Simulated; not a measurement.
# Tc chain started as a strip of triangles: period, moment and channels by functional

Aim: how far do the period, the moment and the conductance of the Tc chain started as a strip of triangles depend on the functional, the datasets and spin-orbit coupling, and at what cost?

Main program and level: unnamed code; DFT PBE, plane waves, PAW; relaxation of a chain's period, in the first sound run; inputs show where later runs differ.

In doubt: warnings of the run leave room for a lower electronic state, so energies may not be the lowest and differences between runs may mislead.

## (1) Set-up

The cell holds 2 atoms: 2 Tc. Cell: a = 9.000 Å, b = 7.500 Å, c = 2.877 Å, α = 90.0°, β = 90.0°, γ = 90.0°. Vacuum lies along a and b. The structure's axis is c.

## (2) The relaxed wire, level PBE, cutoff 500 eV

Band widths follow the bond lengths, so the chain is relaxed first. The atoms and the third cell vector are free; the box across stays fixed as vacuum. Moments are seeded so that a magnetic state can form if it lies lower. A Fermi-Dirac smearing is set since the result may be a metal. The pressure printed is a third of the stress's trace over the whole box, vacuum included; only the stress along the axis is relaxed.

The input, input.yaml:

```yaml
crystal:
  lattice:
    - [9.0, 0.0, 0.0]
    - [0.0, 7.5, 0.0]
    - [0.0, 0.0, 2.87679]
  atoms:
    - { symbol: Tc, position: [0.363453333, 0.5, 0.0], spin: 2.0 }
    - { symbol: Tc, position: [0.636546667, 0.5, 0.5], spin: 2.0 }
magnetization:
  spin_polarized: true
kpoints:
  mp_grid: { grid: [1, 1, 28] }
scf:
  occupations: { method: fermi_dirac, width: 0.05 }
hamiltonian:
  xc: pbe
relax:
  cell: { fix: [a, b, alpha, beta, gamma] }
  max_steps: 60
```

On the command line:

```sh
dft run input.yaml --threads 4 --pin off --max-ram 8192MiB --backend cpu --events-out ev --progress --plain --runs-dir out
```

Numbers of over 12 decimals in the logs are rounded to 6 here.

Log:

```text
Engine: dft, aarch64-unknown-linux-gnu
Pseudopotentials: kind: paw
Pseudopotential: Tc, paw, valence charge 15, recommended cutoff 500 eV (normal), Tc.paw
Functional definition: PBE
  parameter kappa = 0.804
  parameter beta = 0.066725
  exchange = pbe_x(kappa = kappa, mu = beta*pi^2/3)
  correlation = pbe_c(beta = beta)
Crystal: 2 atoms, lattice volume = 194.183 Å³
Basis set: ecut = 500 eV, 4937 PW (Γ), exchange–correlation on 144×120×48 points (8 copies of the dense FFT grid, shifted against one another)
Bands: 21, of which v1, the nominal top of the filled ones, is band 15 counted from 1 (14 counted from 0)
Symmetry: 8 space group operations
Space group: Pmma (ITA 51), of the structure as read, at distance tolerance 5.8e-5 Å
Magnetic group: BNS 51.289 (UNI 387), of the structure as read, at distance tolerance 5.8e-5 Å
k-points: 15 of 28
Non-local potential: Tc, projectors of the file, l = 0: 3, l = 1: 3, l = 2: 2, l = 3: 2
PAW form: soft (Blöchl's): semilocal exchange-correlation on the pseudo side does not see the compensation charge
PAW one-centre angular grid: Tc, 590 points (default); XC on 64 Gauss nodes
Initial density: superposition of atomic densities (neutral atoms: chi_scale 0, normalization atom)
Starting moments: Σ|m| = 4 μB on 2 of 2 sites
Initial wavefunctions: pseudopotential atomic-orbital guess
Functional: x = pbe(κ = 0.804, μ = 0.219515), c = pbe(β = 0.066725)
SCF iter   1: F=—  HF=-10788.206739 eV  |F-HF|=—  |Δ(HF+E_count)|=         —  Δρ=1.99e-2 (↑1.75e-2 ↓1.99e-2)  dr2=5.99e0  dr2_m=2.92e-1  M=4.025 μB ∫|m|=4.025 μB  β_m=0.30  ethr=3.10e-3  ⟨swp⟩=5.8  Hψ=2857  notcnv=0
Mixer restart at iter 1: flushing history
preconditioner: auto → LDOS  [metal: Δε(μ)=0.013 eV  Ē_g=3.343 eV  σ=0.050 eV  W_gap=0.07  n_scr=20 (ndim 8)  ℏωp=10.0 eV  f_vac=0.550  D(μ)=6.84/eV (n_scr^D=50)]
spin=Collinear: LDOS preconditioning applied to the charge; magnetization (m = ρ↑ − ρ↓) channel mixes plain (no charge-response kernel on spin).
SCF iter   2: F=—  HF=-10787.859926 eV  |F-HF|=—  |Δ(HF+E_count)|=   3.47e-1  Δρ=1.43e-2 (↑1.26e-2 ↓1.43e-2)  dr2=2.96e0  dr2_m=1.59e-1  M=4.144 μB ∫|m|=4.146 μB  β_m=0.64  ethr=3.10e-3  ⟨swp⟩=2.7  Hψ=1221  notcnv=0
SCF iter   3: F=—  HF=-10787.642513 eV  |F-HF|=—  |Δ(HF+E_count)|=   2.17e-1  Δρ=3.90e-3 (↑3.81e-3 ↓3.90e-3)  dr2=6.83e-2  dr2_m=1.06e-2  M=4.628 μB ∫|m|=4.640 μB  β_m=0.74  ethr=3.10e-3  ⟨swp⟩=3.7  Hψ=1464  notcnv=0
SCF iter   4: F=—  HF=-10787.700524 eV  |F-HF|=—  |Δ(HF+E_count)|=         —  Δρ=4.21e-3 (↑4.21e-3 ↓3.23e-3)  dr2=2.93e-2  dr2_m=2.08e-2  M=5.004 μB ∫|m|=5.020 μB  β_m=0.74  ethr=2.28e-4  ⟨swp⟩=3.3  Hψ=1262  notcnv=0
Mixer restart at iter 4: flushing history
SCF iter   5: F=—  HF=-10787.706990 eV  |F-HF|=—  |Δ(HF+E_count)|=   6.47e-3  Δρ=2.19e-3 (↑2.19e-3 ↓1.84e-3)  dr2=7.31e-3  dr2_m=6.25e-3  M=5.142 μB ∫|m|=5.162 μB  β_m=0.87  ethr=9.76e-5  ⟨swp⟩=2.5  Hψ=1082  notcnv=0
SCF iter   6: F=—  HF=-10787.712554 eV  |F-HF|=—  |Δ(HF+E_count)|=   5.56e-3  Δρ=8.54e-4 (↑8.54e-4 ↓7.60e-4)  dr2=7.94e-4  dr2_m=9.90e-4  M=5.335 μB ∫|m|=5.361 μB  β_m=0.94  ethr=2.44e-5  ⟨swp⟩=2.5  Hψ=1152  notcnv=0
SCF iter   7: F=—  HF=-10787.713492 eV  |F-HF|=—  |Δ(HF+E_count)|=   9.37e-4  Δρ=4.61e-4 (↑3.58e-4 ↓4.61e-4)  dr2=2.70e-4  dr2_m=2.56e-4  M=5.404 μB ∫|m|=5.433 μB  β_m=0.97  ethr=2.65e-6  ⟨swp⟩=2.5  Hψ=1224  notcnv=0
SCF iter   8: F=—  HF=-10787.713899 eV  |F-HF|=—  |Δ(HF+E_count)|=   4.07e-4  Δρ=2.22e-4 (↑2.13e-4 ↓2.22e-4)  dr2=1.05e-4  dr2_m=6.43e-5  M=5.461 μB ∫|m|=5.491 μB  β_m=0.98  ethr=9.01e-7  ⟨swp⟩=2.0  Hψ=1145  notcnv=0
SCF iter   9: F=—  HF=-10787.713982 eV  |F-HF|=—  |Δ(HF+E_count)|=   8.36e-5  Δρ=9.42e-5 (↑9.42e-5 ↓5.97e-5)  dr2=3.75e-5  dr2_m=5.02e-6  M=5.500 μB ∫|m|=5.531 μB  β_m=0.94  ethr=3.51e-7  ⟨swp⟩=2.3  Hψ=1242  notcnv=0
SCF iter  10: F=—  HF=-10787.713980 eV  |F-HF|=—  |Δ(HF+E_count)|=   2.19e-6  Δρ=2.35e-5 (↑2.35e-5 ↓1.79e-5)  dr2=1.28e-6  dr2_m=3.11e-7  M=5.502 μB ∫|m|=5.533 μB  β_m=0.96  ethr=1.25e-7  ⟨swp⟩=2.9  Hψ=1191  notcnv=0
SCF iter  11: F=—  HF=-10787.713982 eV  |F-HF|=—  |Δ(HF+E_count)|=   2.03e-6  Δρ=6.26e-6 (↑5.21e-6 ↓6.26e-6)  dr2=9.24e-8  dr2_m=3.42e-8  M=5.501 μB ∫|m|=5.532 μB  β_m=0.98  ethr=4.28e-9  ⟨swp⟩=2.5  Hψ=1089  notcnv=0
SCF iter  12: F=-10787.713982 eV  HF=-10787.713982 eV  |F-HF|=3.85e-8  |Δ(HF+E_count)|=   3.26e-7  Δρ=1.34e-6 (↑1.08e-6 ↓1.34e-6)  dr2=5.86e-9  dr2_m=5.44e-10  M=5.500 μB ∫|m|=5.531 μB  ethr=3.08e-10  ⟨swp⟩=2.7  Hψ=2574  notcnv=0
SCF 1 converged in 12 iterations: F = -10787.713982 eV  dr2 = 5.86e-9
  greatest PAW one-centre occupation: 0.990 electrons in one spin orbital (limit 2), on the Tc atom at site 1 (counted from 0), in its partial waves of l = 0
relax step   1: F+E_penalty+E_count = -10787.71398242 eV  Δ(F+E_penalty+E_count) = +0.000e0 eV  max|allowed force component| = 1.989e0 eV/Å  Δτ_max = 0.0000 Å  P = -4.276 GPa  Ω = 194.183 Å³  fix = [a, b, alpha, beta, gamma]  reactions: a -4.067, b -0.135 GPa  (12 SCF iters, dr2 threshold 1.00e-7 eV, accepted)
Crystal: 2 atoms, lattice volume = 184.503 Å³
Basis set: ecut = 500 eV, 4647 PW (Γ), exchange–correlation on 144×120×48 points (8 copies of the dense FFT grid, shifted against one another)
Initial density: handed on by an earlier stage of this run
Starting moments: Σ|m| = 4 μB on 2 of 2 sites; this step starts from the density that it was given
Initial wavefunctions: those handed on with the density
SCF iter   1: F=—  HF=-10789.306071 eV  |F-HF|=—  |Δ(HF+E_count)|=         —  Δρ=2.69e-2 (↑2.69e-2 ↓2.21e-2)  dr2=1.11e0  dr2_m=8.53e-1  M=3.202 μB ∫|m|=3.272 μB  β_m=0.30  ethr=3.10e-3  ⟨swp⟩=5.6  Hψ=2867  notcnv=0
preconditioner: auto → LDOS  [metal: Δε(μ)=0.030 eV  Ē_g=3.955 eV  σ=0.050 eV  W_gap=0.15  n_scr=20 (ndim 8)  ℏωp=10.2 eV  f_vac=0.627  D(μ)=3.13/eV (n_scr^D=16)]
spin=Collinear: LDOS preconditioning applied to the charge; magnetization (m = ρ↑ − ρ↓) channel mixes plain (no charge-response kernel on spin).
SCF iter   2: F=—  HF=-10789.173229 eV  |F-HF|=—  |Δ(HF+E_count)|=   1.33e-1  Δρ=1.98e-2 (↑1.98e-2 ↓1.57e-2)  dr2=3.89e-1  dr2_m=4.60e-1  M=3.141 μB ∫|m|=3.204 μB  β_m=0.63  ethr=3.10e-3  ⟨swp⟩=2.0  Hψ=1007  notcnv=0  defer=9
SCF iter   3: F=—  HF=-10789.100935 eV  |F-HF|=—  |Δ(HF+E_count)|=   7.23e-2  Δρ=2.78e-3 (↑2.67e-3 ↓2.78e-3)  dr2=3.97e-3  dr2_m=1.08e-2  M=2.942 μB ∫|m|=2.982 μB  β_m=0.72  ethr=1.30e-3  ⟨swp⟩=2.6  Hψ=1097  notcnv=0  defer=9
[...]
relax step   5: F+E_penalty+E_count = -10789.44526190 eV  Δ(F+E_penalty+E_count) = -1.080e-1 eV  max|allowed force component| = 1.980e-1 eV/Å  Δτ_max = 0.0117 Å  P = -0.778 GPa  Ω = 175.116 Å³  energy of the carried Pulay correction = +1.505e-4 eV  fix = [a, b, alpha, beta, gamma]  reactions: a +0.327, b -0.262 GPa  (8 SCF iters, dr2 threshold 2.00e-7 eV, accepted)
[...]
relax step   6: F+E_penalty+E_count = -10789.51662812 eV  Δ(F+E_penalty+E_count) = -7.137e-2 eV  max|allowed force component| = 1.323e-1 eV/Å  Δτ_max = 0.0315 Å  P = -0.352 GPa  Ω = 168.043 Å³  energy of the carried Pulay correction = +2.103e-4 eV  fix = [a, b, alpha, beta, gamma]  reactions: a -0.264, b -0.253 GPa  (9 SCF iters, dr2 threshold 2.00e-7 eV, accepted)
[...]
relax step   7: F+E_penalty+E_count = -10789.51781630 eV  Δ(F+E_penalty+E_count) = -1.188e-3 eV  max|allowed force component| = 1.332e-3 eV/Å  Δτ_max = 0.0002 Å  P = +0.012 GPa  Ω = 166.693 Å³  energy of the carried Pulay correction = +2.220e-4 eV  fix = [a, b, alpha, beta, gamma]  reactions: a +0.007, b -0.253 GPa  (7 SCF iters, dr2 threshold 2.00e-7 eV, accepted)
[...]
relax step   8: F+E_penalty+E_count = -10789.51827291 eV  Δ(F+E_penalty+E_count) = -4.566e-4 eV  max|allowed force component| = 8.862e-3 eV/Å  Δτ_max = 0.0016 Å  P = -0.102 GPa  Ω = 167.278 Å³  energy of the carried Pulay correction = +2.169e-4 eV  fix = [a, b, alpha, beta, gamma]  reactions: a -0.019, b -0.253 GPa  (6 SCF iters, dr2 threshold 2.00e-7 eV, accepted)
Basis set: ecut = 500 eV, 4271 PW (Γ), exchange–correlation on 144×120×40 points (8 copies of the dense FFT grid, shifted against one another)
Initial wavefunctions: pseudopotential atomic-orbital guess (no wavefunctions were taken with the density)
iter 1 solved again at ethr=2.95e-7 eV; its pass at ethr=3.10e-3 eV (dr2=8.85e-5 eV) is discarded
SCF iter   1: F=—  HF=-10789.517860 eV  |F-HF|=—  |Δ(HF+E_count)|=         —  Δρ=3.77e-5 (↑3.77e-5 ↓3.01e-5)  dr2=2.36e-6  dr2_m=1.37e-7  M=1.564 μB ∫|m|=1.583 μB  β_m=0.65  ethr=2.95e-7  ⟨swp⟩=3.7  Hψ=4820  notcnv=0
preconditioner: auto → LDOS  [metal: Δε(μ)=0.083 eV  Ē_g=4.280 eV  σ=0.050 eV  W_gap=0.37  n_scr=10 (ndim 8)  ℏωp=10.7 eV  f_vac=0.619  D(μ)=3.87/eV (n_scr^D=20)]
spin=Collinear: LDOS preconditioning applied to the charge; magnetization (m = ρ↑ − ρ↓) channel mixes plain (no charge-response kernel on spin).
SCF iter   2: F=—  HF=-10789.517947 eV  |F-HF|=—  |Δ(HF+E_count)|=   8.77e-5  Δρ=1.45e-5 (↑1.45e-5 ↓1.32e-5)  dr2=5.08e-7  dr2_m=1.97e-8  M=1.564 μB ∫|m|=1.583 μB  β_m=0.49  ethr=7.86e-9  ⟨swp⟩=2.0  Hψ=840  notcnv=0
SCF iter   3: F=—  HF=-10789.517947 eV  |F-HF|=—  |Δ(HF+E_count)|=   2.56e-7  Δρ=6.21e-6 (↑5.12e-6 ↓6.21e-6)  dr2=9.84e-8  dr2_m=7.28e-9  M=1.564 μB ∫|m|=1.583 μB  β_m=0.70  ethr=1.69e-9  ⟨swp⟩=2.0  Hψ=821  notcnv=0
SCF iter   4: F=—  HF=-10789.517948 eV  |F-HF|=—  |Δ(HF+E_count)|=   7.72e-8  Δρ=1.25e-6 (↑1.24e-6 ↓1.25e-6)  dr2=4.99e-9  dr2_m=1.40e-9  M=1.564 μB ∫|m|=1.583 μB  β_m=0.74  ethr=3.28e-10  ⟨swp⟩=2.9  Hψ=1187  notcnv=0
SCF iter   5: F=—  HF=-10789.517948 eV  |F-HF|=—  |Δ(HF+E_count)|=   5.78e-9  Δρ=4.39e-7 (↑3.77e-7 ↓4.39e-7)  dr2=6.41e-10  dr2_m=1.61e-10  M=1.564 μB ∫|m|=1.583 μB  β_m=0.76  ethr=1.66e-11  ⟨swp⟩=2.6  Hψ=1118  notcnv=0
SCF iter   6: F=—  HF=-10789.517948 eV  |F-HF|=—  |Δ(HF+E_count)|=  3.53e-10  Δρ=1.60e-7 (↑1.60e-7 ↓1.13e-7)  dr2=3.08e-11  dr2_m=2.08e-11  M=1.564 μB ∫|m|=1.583 μB  β_m=0.88  ethr=2.14e-12  ⟨swp⟩=2.2  Hψ=975  notcnv=0
SCF iter   7: F=—  HF=-10789.517948 eV  |F-HF|=—  |Δ(HF+E_count)|=  1.06e-10  Δρ=5.35e-8 (↑5.35e-8 ↓4.82e-8)  dr2=8.31e-12  dr2_m=2.03e-12  M=1.564 μB ∫|m|=1.583 μB  β_m=0.80  ethr=1.00e-12  ⟨swp⟩=2.1  Hψ=800  notcnv=0
SCF iter   8: F=-10789.517948 eV  HF=-10789.517948 eV  |F-HF|=3.64e-12  |Δ(HF+E_count)|=  3.64e-12  Δρ=1.49e-8 (↑1.49e-8 ↓1.30e-8)  dr2=3.21e-13  dr2_m=2.21e-13  M=1.564 μB ∫|m|=1.583 μB  ethr=1.00e-12  ⟨swp⟩=5.0  Hψ=2718  notcnv=0
SCF 9 converged in 8 iterations: F = -10789.517948 eV  dr2 = 3.21e-13
relax step   9: F+E_penalty+E_count = -10789.51794758 eV  Δ(F+E_penalty+E_count) = +3.253e-4 eV  max|allowed force component| = 8.741e-3 eV/Å  Δτ_max = 0.0000 Å  P = -0.101 GPa  Ω = 167.278 Å³  fix = [a, b, alpha, beta, gamma]  reactions: a -0.018, b -0.252 GPa  stress off target by 3.38e-2 GPa on what of the cell is left free  SCF on the basis re-selected at this cell (its energy is not comparable with the rows above)  (8 SCF iters)
basis re-selected at this cell: Δ(F+E_penalty+E_count) = +3.253e-4 eV, ΔP = +0.001 GPa vs the last step (what re-selecting the basis moved, of the pressure what is left beyond the Pulay correction that the steps carried, after the strain that the cell walked since its last selection, with what the two solves' SCF thresholds leave and, on support functions, any second-order correction that the steps lacked; it is no measure of the basis error at this ecutwfc). The dense FFT grid was sized anew with the basis: this SCF ran on 72×60×20 points, the steps before it on 72×60×24, so part of this shift can come from that change (see relax.cell in the input reference). [rest of the remark cut]
WARN: an SCF from antiferromagnetic starting moments (-2.00, 2.00 Bohr magnetons, atom by atom) was not made, by what the run has read of turns of its moments that order reads lower: the deck asks for what bars it, or types moments that do (magnetization.spin_polarized, in the input reference, names some of the keys), or the run goes by scf.lower_state_search: light, the default, which as a rule tries one only behind [...]
SCF converged after 8 iterations
Magnetization: 1.5638 μB (15.7819 up, 14.2181 down)
Absolute magnetization: 1.5829 μB (∫|ρ↑−ρ↓|, with the PAW one-centre terms)
Spin contamination: 0.0066 ħ² per cell (⟨S²⟩ above its minimum at these occupations)
Per-site moments (μB) at R_I (Å): [(0.474369, 0.988537), (0.474369, 0.988537)]
Free energy (F): -10789.517948 eV
Harris-Foulkes:  -10789.517948 eV  (|F-HF|=3.64e-12)
Internal energy: -10789.484847 eV  (E = F + TS)
E sigma→0 (E₀):  -10789.501397 eV
Entropy (-TS):   -0.033100 eV (-16.550 meV/atom)
Fermi energy:    0.519885 eV
--- Per-component energies (eV) ---
  E_band       = -749.175246
  E_kinetic    = 1251.771267
  E_local      = -9117.128601  (includes V_loc(G=0)·N_el)
  E_nonlocal   = 573.842971
  E_hartree    = 3683.252504
  E_xc         = -474.403682
  E_vxc        = -583.402010  (∫ρ·V_xc dr)
  E_paw        = -6556.946434  (= ΣΔE_a)
  E_vpaw       = -240.763843  (= ΣTr[D̂ρ^β])
  E_aug_tail   = -0.000056  (compensation charges beyond the density's cutoff)
  E_ewald      = -149.872817
  E_smearing   = -0.033100  (= −TS)
  E_closure    = -0.000000  (closes the sum)
  Σ components = -10789.517948   (vs F -10789.517948, Δ=0.00e0)
--- Forces (eV/Å), atoms counted from 1 ---
  atom   1  Tc     0.00874091    -0.00000000    -0.00000000
  atom   2  Tc    -0.00874091    -0.00000000     0.00000000
  max |Σ_I F_I| component: 2.02e-28 eV/Å
--- Stress (GPa, compression-positive) ---
       -0.018196       0.000000       0.000000
        0.000000      -0.252154       0.000000
        0.000000       0.000000      -0.033819
  P = ⅓ Tr σ = -0.1014 GPa (-1.014 kbar)
--- Relaxed structure (8 steps of the walk, 7 accepted, 1 SCFs on fresh bases) ---
  F+E_penalty+E_count = -10789.51794758 eV   max|allowed force component| = 8.741e-3 eV/Å   (the final SCF, on the basis selected at the relaxed cell)
  cell:  # Å, volume = 167.2785 Å³
    - [9.0, 0.0, 0.0]
    - [0.0, 7.5, 0.0]
    - [0.0, 0.0, 2.478199]
  atoms:
    - { symbol: Tc, position: [0.386042, 0.500000, 0.0] }
    - { symbol: Tc, position: [0.613958, 0.500000, 0.500000] }
```

Run time: 26 s. Hardware: 4 threads of Arm Neoverse V2, shared host; peak memory 0.61 GiB; 96 s of CPU time.

Relaxation path:

| step | energy less that of the first step (eV) | largest force component (eV/Å) | pressure (GPa) | volume (Å³) |
| --- | --- | --- | --- | --- |
| 1 | 0.0000 | 1.9886 | -4.28 | 194.18 |
| 2 | -1.3937 | 1.6231 | -3.27 | 184.50 |
| 3 | -1.0457 | 4.4833 | 5.08 | 178.64 |
| 4 | -1.6232 | 0.6355 | -1.96 | 179.89 |
| 5 | -1.7313 | 0.1980 | -0.78 | 175.12 |
| 6 | -1.8026 | 0.1323 | -0.35 | 168.04 |
| 7 | -1.8038 | 0.0013 | 0.01 | 166.69 |
| 8 | -1.8043 | 0.0089 | -0.10 | 167.28 |
| 9* | -1.8040 | 0.0087 | -0.10 | 167.28 |

Relaxation steps marked * repeat the geometry before them on a plane-wave basis chosen anew for their cell, so energy and pressure can jump there. Relaxation step 3 was tried and not accepted.

The run keeps the 8 symmetry operations that it works with, so distortions that break them were not tested.

| cell as run | before | after | change |
| --- | --- | --- | --- |
| c (Å) | 2.877 | 2.478 | -13.9 % |

The atoms that moved most (Å, along periodic axes as changes of fractional coordinates times the final cell, across vacuum about the mean position):

| atom | dx | dy | dz | length |
| --- | --- | --- | --- | --- |
| Tc1 | 0.203 | 0.000 | 0.000 | 0.203 |
| Tc2 | -0.203 | 0.000 | 0.000 | 0.203 |

The relaxed structure:

```
Tc
1.0
     9.00000    0.00000    0.00000
     0.00000    7.50000    0.00000
     0.00000    0.00000    2.47820
Tc
2
Direct
  0.38604 0.50000 0.00000
  0.61396 0.50000 0.50000
```

Numbers from this step:

- energy at zero smearing: -10789.5014 eV
- total moment: 1.564 μB
- absolute moment: 1.583 μB
- cell length along the wire: 2.478 Å

Site moment by atom:

| atom | site moment (μB) |
| --- | --- |
| Tc1 | 0.474 |
| Tc2 | 0.474 |

The cell's length comes to 2.478 Å with an absolute moment of 1.58 μB a cell. That is -14 % against the start, more than a small adjustment.

The cell shrank by 13.9 % in its periodic edges. First to last step the energy falls by 1.804 eV, across changes of basis; the largest move, 0.20 Å, is that of Tc1 and 1 other atom alike.

[end of part 1 of 4]

[Logs are printed without paths, hosts, clocks, repeated set-up lines and the standing remarks that a program may print on its own settings, such as how far it seeks lower states.]

[Hosts, paths, dates, database ids (printed as entryN), source tags and the programs' standing remarks are cut or masked in the printed files.]
